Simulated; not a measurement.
## 1T-VO2 4 layers, AA: dipole of the cell against applied field, fitted and tested on a withheld row

System: 1T-VO2 4 layers, AA, 8 O and 4 V in the cell. Cell as run: a = 2.867, b = 2.867, c = 33.698 Å, angles 90.0, 90.0, 120.0°, 12 atoms. From the study “4-layer 1T-VO2 (AA) in a perpendicular field”.

Method: plane-wave DFT, PBE-D3(BJ), built-in PAW; response to a field along the normal, atoms held. The program's warnings: xc potential rough in thin density. There is no gap over 0.03 eV, with or without the field. For an open d or f shell that can be the fault of a semilocal functional without a Hubbard term.

The table, with one value held back:

```tsv
applied field (V/Å)	dipole of the cell (e·Å)
-0.25	-0.1652
-0.03	-0.0198
0	0.0000
0.03	0.0198
0.15	?
0.25	0.1652
```

**Question.** Choose a law, fit it, and give the withheld dipole of the cell (applied field = 0.15 V/Å).

**Law.** In a weak field the induced dipole is proportional to the field, so the points should lie on a straight line whose intercept is the permanent dipole. In symbols, p = c0 + c1 F, with dipole of the cell in e·Å.

**Fit.** Least squares on 5 rows: the means are 0 for F and 0 for the value; the sums about the means are Sxx = 0.1268 and Sxy = 0.083788. So c1 = Sxy/Sxx = 0.660789 and c0 = 0 − c1 × 0 = 0.

```tsv
applied field (V/Å)	computed	fit	computed − fit
-0.25	-0.1652	-0.16520	0.00000
-0.03	-0.0198	-0.01982	0.00002
0	0.0000	0.00000	0.00000
0.03	0.0198	0.01982	-0.00002
0.25	0.1652	0.16520	0.00000
```

The slope, 0.661 e Å²/V, is the response of the cell; times 14.40 eV Å it is a polarisability volume α of 9.52 Å³. Over the cell's area of 7.12 Å², 4πα/A = 16.8 Å, which in a slab model is d (1 − 1/ε).

**Prediction.** At applied field = 0.15 V/Å the law predicts 0.09912 e·Å. The computed value is 0.0991 e·Å, within one unit of its last digit of the prediction. The row lies between fitted rows, so this is an interpolation. The miss is of the size of the rounding of the printed values.

Measured cost of this study's runs, whether or not they are used above (PBE-D3(BJ), spin-polarised, VO2, 12 atoms, k-mesh 18×18×1, cutoff 420 eV), all on 4 threads of Arm Neoverse V2, shared host:

| run | runs | wall time |
| --- | --- | --- |
| SCF, bands and DOS | 2 | 99 s to 1.7 min each |
| SCF and bands | 4 | 78 to 82 s each |

[Logs are printed without paths, hosts, clocks, repeated set-up lines and the standing remarks that a program may print on its own settings, such as how far it seeks lower states.]

[Hosts, paths, dates, database ids (printed as entryN), source tags and the programs' standing remarks are cut or masked in the printed files.]

[Maps of the electrostatic potential energy from the program leave out the sawtooth potential of an applied field or a dipole correction, so their vacuum need not be flat; planar profiles and work functions include it.]
